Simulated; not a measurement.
## BiAs (model cell, started as rocksalt type), mode at Γ of 135.8i cm⁻¹, pattern of space group no. 44: energy from the parent against largest atomic shift, fitted and tested on a withheld row

System: BiAs (model cell, started as rocksalt type), mode at Γ of 135.8i cm⁻¹, pattern of space group no. 44, 1 Bi and 1 As in the cell. Cell as run: a = 4.266, b = 4.266, c = 4.266 Å, angles 60.0, 60.0, 60.0°, 2 atoms. From the study “BiAs (model cell, started as rocksalt type): a soft mode frozen in”.

Method: DFT PBE, scalar-relativistic, plane waves, PAW. Settings shared by all rows: cutoff 420 eV, Methfessel-Paxton occupations, smearing width 0.2 eV. Each path keeps the symmetry of its pattern, so a lower phase may lie along a pattern not tried. Spin-orbit coupling is left out, which can matter for the heavy elements here. The starting cell was built on a prototype and not taken from a measurement, so the phase need not exist.

Computed values, one withheld:

| largest atomic shift (Å) | energy from the parent (meV/atom) |
| --- | --- |
| 0 | 0.0 |
| 0.04 | -2.7 |
| 0.08 | -9.4 |
| 0.14 | -20.8 |
| 0.22 | -26.2 |
| 0.32 | 2.6 |
| 0.45 | ? |

Q: What energy from the parent should the row at largest atomic shift = 0.45 Å hold? Fit a suitable law to the other rows.

**Law.** Measured from the parent, where it is zero, the energy is expanded in even powers of the amplitude, as for a mode whose two signs are alike. In symbols, E = c2 u² + c4 u⁴ + c6 u⁶, with energy from the parent in meV/atom.

**Fit.** Least squares on 5 rows gives c2 = -1541.19, c4 = 25520.6 and c6 = -99829.

| largest atomic shift (Å) | computed | fit | computed − fit |
| --- | --- | --- | --- |
| 0.04 | -2.7 | -2.40 | -0.30 |
| 0.08 | -9.4 | -8.84 | -0.56 |
| 0.14 | -20.8 | -21.15 | 0.35 |
| 0.22 | -26.2 | -26.13 | -0.07 |
| 0.32 | 2.6 | 2.59 | 0.01 |

The quadratic term is negative, so the parent is unstable along this mode; the fit's minimum lies at u = 0.198 Å, 27.2 meV/atom down.

**Prediction.** At largest atomic shift = 0.45 Å the law predicts -94.54 meV/atom. The computed value is 127.6 meV/atom, 222.14 above the prediction (235.0 % of it). The row lies beyond the fitted rows, so this is an extrapolation. The miss is 680 times the rms residual of the fit, 0.33.

So the prediction fails: the law follows the fitted rows but not this one.

Measured cost of this study's runs, whether or not they are used above (PBE, BiAs, 2 atoms, cutoff 420 eV), all on 4 threads of Arm Neoverse V2, shared host:

| run | k-mesh | q-mesh | runs | wall time |
| --- | --- | --- | --- | --- |
| SCF | 6×6×6 | – | 1 | 0.4 s |
| cell relaxation | 12×12×12 | – | 5 | 3.9 to 37 s each |
| DFPT phonons | 12×12×12 | – | 2 | 11 to 55 s each |
| DFPT phonons | 12×12×12 | 4×4×4 | 1 | 5.5 min |
| SCF | 12×12×12 | – | 21 | 0.87 to 5.8 s each |
| cell relaxation | 10×10×10 | – | 1 | 9.3 s |
| DFPT phonons | 10×10×10 | – | 1 | 2.4 min |

[Hosts, paths, dates, database ids (printed as entryN), source tags and the programs' standing remarks are cut or masked in the printed files.]
